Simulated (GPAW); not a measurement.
An input for GPAW 26.7.0 (Ge2H (hydrogen-terminated (001) film, symmetric dihydride)):

```python
import json
import numpy as np
from gpaw.mpi import world
from ase import Atoms
from gpaw import GPAW, PW, FermiDirac

atoms = Atoms(['Ge', 'Ge', 'Ge', 'Ge', 'Ge', 'Ge', 'Ge', 'Ge', 'H', 'H', 'H', 'H'],
    cell=[[4.0008101680, 0.0000000000, 0.0000000000],
      [0.0000000000, 4.0008101680, 0.0000000000],
      [0.0000000000, 0.0000000000, 21.7000000000]],
    scaled_positions=[[0.0000000000, 0.0000000000, 0.2671988504],
      [1.0000000000, 0.5000000000, 0.3326656199],
      [0.5000000000, 0.5000000000, 0.3995080546],
      [0.5000000000, 1.0000000000, 0.4664883990],
      [0.0000000000, 0.0000000000, 0.5335116010],
      [1.0000000000, 0.5000000000, 0.6004919454],
      [0.5000000000, 0.5000000000, 0.6673343801],
      [0.5000000000, 1.0000000000, 0.7328011496],
      [0.3053593325, 1.0000000000, 0.2231869865],
      [0.6946406675, 1.0000000000, 0.2231869865],
      [0.1946406675, 1.0000000000, 0.7768130135],
      [0.8053593325, 0.0000000000, 0.7768130135]],
    pbc=(True, True, False))
calc = GPAW(mode=PW(420),
    xc='PBE',
    kpts={'size': (8, 8, 1), 'gamma': True},
    occupations=FermiDirac(0.001),
    nbands=-22,
    convergence={'density': 1e-6, 'bands': 'CBM+0.3'},
    maxiter=100,
    txt='gs.txt')
atoms.calc = calc
res = {'energy': atoms.get_potential_energy(), 'forces': atoms.get_forces(), 'stress': atoms.get_stress()}
kpts = calc.get_ibz_k_points()
res['kpts'] = kpts
res['eigenvalues'] = [calc.get_eigenvalues(kpt=k) for k in range(len(kpts))]
res['n_electrons'] = calc.get_number_of_electrons()
calc.write('gs.gpw')

if world.rank == 0:
    with open('result.json', 'w') as f:
        json.dump(res, f, default=lambda x: x.tolist())
```

```sh
mpirun -n 8 gpaw python run.py
```

Q: How long will it take on 8 MPI ranks of Arm Neoverse V1, shared host, and how much memory?

It took 46 s; on shared hardware allow 23 s to 91 s. Peak host memory was 1.7 GiB.

[Paths, hosts, dates, memory and timing lines, banners, echoed tables and standing remarks are left out of the program output.]

[Logs are printed without paths, hosts, clocks, repeated set-up lines and the standing remarks that a program may print on its own settings, such as how far it seeks lower states.]

[Runs of the session that timed out or met a known fault of the program may be left out.]

[Hosts, paths, dates, database ids (printed as entryN), source tags and the programs' standing remarks are cut or masked in the printed files.]
